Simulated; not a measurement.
# W2C monolayer under biaxial strain in the plane of the sheet, part 2 of 2

Wanted: the shifts of the zone-centre modes of W2C monolayer with strain.

DFT PBE, scalar-relativistic, plane waves, PAW; PAW set soft_1.

So far, highest optical mode at the zone centre (no LO-TO term) (cm⁻¹): step 5 (zone-centre response at rest) 713.

### Step 7. Zone-centre modes of the member: biaxial strain of +5 % in the plane of the sheet (continued)

Patterns of degenerate modes are one choice out of their space. Modes at Γ, with each element's share of the kinetic energy:

```tsv
mode	frequency (cm⁻¹)	symmetry	C %	W %
1	0.0	acoustic	3	97
2	0.0	acoustic	3	97
3	0.0	acoustic	3	97
4	120.1	Eg	0	100
5	120.1	Eg	0	100
6	162.6	A1g	0	100
7	649.9	Eu	97	3
8	649.9	Eu	97	3
9	656.0	A2u	97	3
```

Displacements in mode 4 (120.1 cm⁻¹), the largest set to 1:
```
C1   0.00  0.00  0.00
W2   1.00  0.45  0.00
W3  -1.00 -0.45  0.00
```

Displacements in mode 6 (162.6 cm⁻¹), the largest set to 1:
```
C1   0.00  0.00  0.00
W2   0.00  0.00 -1.00
W3   0.00  0.00  1.00
```

The lowest optical mode is real, 120 cm⁻¹, and the highest lies at 656.0 cm⁻¹.

Between step 5 and this run (strain 5 %) the value for the highest optical mode at the zone centre (no LO-TO term) moves from 713 cm⁻¹ to 656 cm⁻¹ (-8 %).

### Step 8. Relaxation of a member: biaxial strain of -3 % in the plane of the sheet

The cell takes a biaxial strain of -3 % in the plane of the sheet. The cell is held, and the atoms relax in it.

input.yaml

```yaml
crystal:
  lattice:
    - [2.7877104739, 0.0, 0.0]
    - [-1.393855237, 2.4142280888, 0.0]
    - [0.0, 0.0, 28.6]
  atoms:
    - { symbol: C, position: [0.0, 0.0, 0.3496503497] }
    - { symbol: W, position: [0.3333333333, 0.6666666667, 0.3972100659] }
    - { symbol: W, position: [0.6666666667, 0.3333333333, 0.3020906335] }
  periodic: [true, true, false]
kpoints:
  mp_grid: { grid: [18, 18, 1] }
hamiltonian:
  xc: pbe
  pseudopotentials: { kind: paw, paw: { folder: soft_1 } }
scf:
  occupations: { method: methfessel_paxton, width: 0.2 }
output:
  forces: true
  stress: true
  eigenvalues: true
relax:
  adjacent_minimum: "off"
  f_tol: 0.001
  max_steps: 60
```

Command:

```bash
$ dft run input.yaml --threads 4 --pin off --max-ram 16384MiB --backend cpu --events-out ev --progress --plain --runs-dir out
```

Elapsed: 8.6 s, on 4 threads of Arm Neoverse V2, shared host; peak memory 0.53 GiB; 32 s of CPU time.

The steps of the relaxation:

```tsv
step	energy less that of the first step (eV)	largest force component (eV/Å)
1	0.0000	0.3103
2	-0.0042	0.0417
3	-0.0043	0.0010
4	-0.0043	0.0009
```

The run keeps the 12 symmetry operations that it works with, so distortions that break them were not tested.

The atoms that moved most (Å):

```tsv
atom	dx	dy	dz	length
W3	0.000	0.000	-0.014	0.014
W2	0.000	0.000	0.014	0.014
```

Final coordinates:

```xyz
3
Lattice="2.7877 0.0000 0.0000 -1.3939 2.4142 0.0000 0.0000 0.0000 28.6000" Properties=species:S:1:pos:R:3
C     0.0000    0.0000   10.0000
W     0.0000    1.6095   11.3741
W     1.3939    0.8047    8.6259
```

This step gave:

| Property | Result |
| --- | --- |
| area per atom | 2.243 Å² |

The largest force component left is 0.92 meV/Å.

### Step 9. Modes of this member: biaxial strain of -3 % in the plane of the sheet

The zone-centre modes follow for biaxial strain of -3 % in the plane of the sheet.

input.yaml, the sections that differ from step 8:

```yaml
crystal:
  lattice:
    - [2.7877104739, 0.0, 0.0]
    - [-1.393855237, 2.4142280888, 0.0]
    - [0.0, 0.0, 28.6]
  atoms:
    - { symbol: C, position: [0.0, 0.0, 0.3496503497] }
    - { symbol: W, position: [0.3333333333, 0.6666666667, 0.3976950456] }
    - { symbol: W, position: [0.6666666667, 0.3333333333, 0.3016056538] }
  periodic: [true, true, false]
output:
  eigenvalues: true
phonons:
  method: dfpt
# kpoints, hamiltonian, scf: as in step 8
# relax: removed
```

The job ended after 72 s (4 threads; peak memory 1.4 GiB).

This step gave:

| Quantity | Value |
| --- | --- |
| sum-rule residual before enforcement | 2.73e-5 eV/Å² |
| highest optical mode at the zone centre (no LO-TO term) | 740.8 cm⁻¹ |
| lowest optical zone-centre mode | 106.4 cm⁻¹ |

Patterns of degenerate modes are one choice out of their space. Modes at Γ, with each element's share of the kinetic energy:

```tsv
mode	frequency (cm⁻¹)	symmetry	C %	W %
1	0.0	acoustic	3	97
2	0.0	acoustic	3	97
3	0.0	acoustic	3	97
4	106.4	Eg	0	100
5	106.4	Eg	0	100
6	181.0	A1g	0	100
7	575.9	Eu	97	3
8	575.9	Eu	97	3
9	740.8	A2u	97	3
```

The lowest optical mode is real, 106 cm⁻¹, and the highest lies at 740.8 cm⁻¹.

For the highest optical mode at the zone centre (no LO-TO term), step 5 gave 713 cm⁻¹; this run, with strain -3 %, gives 741 cm⁻¹ (+4 %).

### Step 10. The series together

The members are set side by side, also those not shown above.

Energies are extrapolated to zero smearing, and E0 is that at rest; the cell is clamped and the atoms are relaxed; all runs use 18×18×1 k points and Methfessel-Paxton smearing of 0.2 eV. State of the crystal along the series:

```tsv
strain (%)	E - E0 (meV/atom)
-3	47.27
-2	19.63
-1	4.686
0	0
1	3.103
2	8.828
3	15.58
4	23.34
5	36.27
```

Optical modes are counted from below at rest and tracked from member to member by their patterns, and modes that stay within 0.3 cm⁻¹ of each other stand once; labels, where given, are those at rest; the cell is clamped and the atoms are relaxed; all runs use 18×18×1 k points and Methfessel-Paxton smearing of 0.2 eV. Optical modes along the series:

```tsv
strain (%)	optical mode 1 Eg (cm⁻¹)	optical mode 2 A1g (cm⁻¹)	optical mode 3 Eu (cm⁻¹)	optical mode 4 A2u (cm⁻¹)
-3	106.4	181	575.9	740.8
-2	101.4	175.3	573.6	732
-1	95.02	166.1	574	722.6
0	93.6	157.3	579.3	713.2
1	89.76	139.8	593	704.6
2	96.34	138.5	622.4	697.6
3	109.7	136.3	638.9	685.4
4	120.1	172.7	650.2	671.4
5	120.1	162.6	649.9	656
```

Value and slope at zero strain of a cubic (a lower polynomial where under five rows exist) through the rows within 2 % of rest. Slopes at rest:

```tsv
mode	frequency (cm⁻¹)	shift per percent of strain (cm⁻¹)
optical mode 1 Eg	91.9	-3.09
optical mode 2 A1g	154.4	-14.51
optical mode 3 Eu	579	8.55
optical mode 4 A2u	713.2	-9.1
```

### Step 11. Summary of results

```yaml
members: 9
highest_optical_mode_at_the_zone_centre_no_lo_to_term_at_rest: 713.2 cm⁻¹
optical_mode_1_eg_shift_per_percent: -3.09 cm⁻¹
optical_mode_2_a1g_shift_per_percent: -14.51 cm⁻¹
optical_mode_3_eu_shift_per_percent: 8.55 cm⁻¹
optical_mode_4_a2u_shift_per_percent: -9.10 cm⁻¹
```

In words: Within 2 % of rest optical mode 1 Eg, optical mode 2 A1g and optical mode 3 Eu bend away from a straight line, so a single slope holds only near rest. These are harmonic frequencies at zero temperature: anharmonic shifts, linewidths and thermal expansion are left out. Spin-orbit coupling is left out, which can matter for the heavy elements here. With no gap, or one that is small against the smearing, the frequencies hang on the k mesh and the smearing, most of all near Kohn anomalies. The starting cell was built on a prototype and not taken from a measurement. Only the zone centre was solved, so an instability at another wavevector cannot show here.

[Logs are printed without paths, hosts, clocks, repeated set-up lines and the standing remarks that a program may print on its own settings, such as how far it seeks lower states.]

[Hosts, paths, dates, database ids (printed as entryN), source tags and the programs' standing remarks are cut or masked in the printed files.]
